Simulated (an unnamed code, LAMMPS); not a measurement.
## Atom list for Ionic liquid ethylpyridinium methanesulfonate with water at 300 K (87 atoms)

Geometry: the geometry as built. Computed with the unnamed code: Kohn-Sham DFT, PBE+D4, PAW (set soft_2), plane waves; cutoff 420 eV, Γ point, fixed occupations; density 1.19 g/cm³.

Cell vectors (Å):

```
9.748 0.000 0.000
0.000 9.748 0.000
0.000 0.000 9.748
```

Positions (Å):

```
1 C 6.125 7.060 6.142
2 C 6.253 7.930 7.390
3 N 6.663 9.312 6.999
4 C 8.010 9.639 7.077
5 C 8.499 1.122 6.770
6 C 7.590 2.043 6.319
7 C 6.231 1.721 6.230
8 C 5.773 0.473 6.621
9 H 5.620 7.618 5.335
10 H 5.653 6.179 6.397
11 H 7.063 6.761 5.697
12 H 5.282 8.016 7.943
13 H 7.097 7.485 7.926
14 H 8.669 8.848 7.265
15 H 9.581 1.303 6.716
16 H 7.954 2.950 5.828
17 H 5.536 2.455 5.978
18 H 4.764 0.165 6.590
19 C 3.295 5.737 9.043
20 C 2.532 6.367 0.470
21 N 2.444 7.869 0.273
22 C 3.358 8.675 0.893
23 C 3.379 0.265 0.631
24 C 2.429 0.866 9.587
25 C 1.513 0.044 8.942
26 C 1.560 8.438 9.142
27 H 2.632 5.711 8.171
28 H 3.570 4.723 9.220
29 H 4.256 6.264 8.892
30 H 1.473 6.024 0.561
31 H 2.970 6.158 1.403
32 H 3.924 8.172 1.659
33 H 4.144 0.782 1.219
34 H 2.414 1.964 9.357
35 H 0.725 0.543 8.378
36 H 0.901 7.756 8.646
37 C 5.481 4.766 3.506
38 C 6.709 4.022 3.047
39 N 6.885 4.061 1.597
40 C 6.107 3.312 0.823
41 C 6.150 3.398 9.222
42 C 7.071 4.286 8.678
43 C 8.009 4.895 9.500
44 C 7.941 4.734 1.104
45 H 5.554 4.814 4.625
46 H 4.586 4.284 3.098
47 H 5.520 5.765 3.140
48 H 7.501 4.524 3.571
49 H 6.605 2.984 3.464
50 H 5.449 2.745 1.401
51 H 5.324 3.013 8.638
52 H 7.089 4.496 7.551
53 H 8.763 5.541 9.061
54 H 8.687 5.099 1.934
55 C 6.926 9.030 2.701
56 S 7.268 8.213 1.177
57 O 7.135 9.274 0.156
58 O 6.279 7.107 1.106
59 O 8.627 7.745 1.348
60 H 7.222 8.379 3.521
61 H 5.829 9.250 2.705
62 H 7.474 0.213 2.796
63 C 0.296 1.541 3.492
64 S 0.813 3.192 3.570
65 O 2.141 3.207 4.177
66 O 9.500 3.681 4.453
67 O 0.785 3.707 2.213
68 H 8.972 1.551 3.196
69 H 0.418 1.001 4.468
70 H 0.993 1.171 2.699
71 C 1.606 7.501 4.061
72 S 2.358 8.189 5.442
73 O 2.901 6.997 6.089
74 O 1.268 8.857 6.076
75 O 3.374 9.027 4.869
76 H 1.021 6.618 4.436
77 H 2.438 7.071 3.449
78 H 0.892 8.174 3.642
79 O 4.234 1.529 3.719
80 H 3.901 0.654 4.071
81 H 3.514 2.219 3.805
82 O 0.488 4.630 6.857
83 H 1.436 4.314 6.908
84 H 0.095 4.363 5.977
85 O 3.461 4.232 6.165
86 H 2.892 3.797 5.466
87 H 3.378 5.226 6.090
```

Q: Give the force and the charge of every atom.

Columns: atom, q, fx, fy, fz (forces in eV/Å, q the Löwdin charge in e).

```
1 -0.48 0.427 2.344 -1.055
2 -0.13 0.178 -0.030 -0.883
3 0.11 2.050 -0.417 0.830
4 0.03 -1.629 -0.544 -0.134
5 -0.09 0.519 0.002 -0.423
6 -0.05 -0.797 0.850 -1.186
7 -0.12 1.009 -0.565 0.921
8 0.03 0.948 0.748 -0.120
9 0.20 -0.448 -0.444 0.268
10 0.22 -1.554 -1.899 0.422
11 0.19 0.933 0.097 0.134
12 0.21 0.947 -0.204 -0.182
13 0.21 -0.488 0.435 0.831
14 0.24 0.761 -1.275 0.535
15 0.22 -0.381 -0.083 0.170
16 0.22 -0.065 0.081 0.468
17 0.25 -1.281 1.125 -0.776
18 0.25 -1.237 -0.258 -0.138
19 -0.45 -0.496 0.978 0.178
20 -0.16 -1.477 0.424 -1.599
21 0.09 0.341 0.445 -0.301
22 0.03 -1.249 -1.430 -0.199
23 -0.10 1.213 0.701 1.269
24 -0.05 0.028 0.964 -0.984
25 -0.07 -0.290 0.963 0.306
26 0.05 0.267 -1.128 0.702
27 0.21 0.444 0.377 -0.189
28 0.21 0.045 -1.049 0.579
29 0.19 -0.440 0.012 -0.213
30 0.22 0.573 0.043 -0.242
31 0.22 0.834 0.099 1.365
32 0.24 0.626 0.024 0.010
33 0.23 -0.241 0.384 -0.219
34 0.22 0.052 -0.921 0.505
35 0.22 0.118 -0.567 -0.181
36 0.24 -0.345 -0.363 -0.258
37 -0.44 -0.116 -0.486 0.413
38 -0.17 -0.895 -0.716 1.282
39 0.11 1.822 -0.508 1.037
40 0.02 -0.269 0.439 0.428
41 -0.12 -0.418 0.776 -0.975
42 -0.03 0.291 0.273 -1.797
43 -0.08 0.502 0.383 -1.155
44 0.09 1.037 0.895 2.443
45 0.19 -0.689 -0.309 -0.862
46 0.19 -0.308 0.032 0.594
47 0.21 -0.008 1.164 -0.392
48 0.22 1.129 -0.068 -0.327
49 0.20 0.359 0.424 -0.804
50 0.23 -1.451 -1.134 0.568
51 0.23 0.148 -0.549 -0.236
52 0.19 -0.013 -0.319 1.660
53 0.24 0.185 -0.112 0.044
54 0.24 -1.411 -0.359 -2.061
55 -0.66 -1.400 0.311 0.371
56 2.33 -0.618 0.648 0.173
57 -0.84 -0.311 -0.279 -0.230
58 -0.84 -0.157 0.314 -0.347
59 -0.83 1.695 -0.766 -0.279
60 0.21 -0.166 -0.232 0.212
61 0.19 0.722 -0.066 0.351
62 0.20 0.193 0.260 -0.205
63 -0.65 0.608 -1.481 -0.655
64 2.37 -1.214 -0.642 0.173
65 -0.76 0.936 0.184 0.197
66 -0.81 -0.665 1.746 0.753
67 -0.80 0.130 0.542 -0.634
68 0.20 0.708 -0.161 -0.117
69 0.21 0.111 0.411 -0.804
70 0.20 -0.815 -0.707 0.439
71 -0.69 -0.304 -2.688 -0.469
72 2.41 -0.399 -2.731 -1.597
73 -0.82 0.690 -0.016 1.490
74 -0.82 -1.598 1.675 2.249
75 -0.81 2.225 1.887 -0.151
76 0.22 0.322 0.532 -0.281
77 0.18 -0.833 0.520 -0.138
78 0.22 -0.176 0.617 -1.009
79 -0.77 0.042 0.155 -0.311
80 0.38 -0.167 0.920 -0.080
81 0.38 0.344 -0.987 0.118
82 -0.76 0.231 -0.196 0.419
83 0.38 -1.040 0.331 -0.581
84 0.38 0.949 -0.012 0.437
85 -0.75 0.027 0.329 0.471
86 0.38 0.425 0.757 0.242
87 0.38 -0.283 -0.915 -0.278
```

The force components of 0.83 eV/Å r.m.s. hold both thermal displacement and the mismatch between the potential that made the cell and DFT, above all in bond lengths inside molecules. The network of contacts between molecules at the start is that of the classical potential that made the cell, and needn't be the one that DFT or experiment would give. The density was typed from a rule of thumb and may lie off the real one at this temperature. Only the Γ point is sampled, in a cell whose shortest periodic width is 10 Å. The Löwdin charges lack the electrons that the projection spills, 0.048 e an atom on average.

The r.m.s. force component is 0.828 eV/Å; the longest force, 3.23 eV/Å, acts on O74.

The run (unnamed code, SCF and DOS, PBE+D4, H15C8SNO4, 87 atoms, k-mesh 1×1×1, cutoff 420 eV) took 4.9 s on 4 threads of Intel Xeon 6975P-C (Granite Rapids), shared host.

[Logs are printed without paths, hosts, clocks, repeated set-up lines and the standing remarks that a program may print on its own settings, such as how far it seeks lower states.]

[Hosts, paths, dates, database ids (printed as entryN), source tags and the programs' standing remarks are cut or masked in the printed files.]
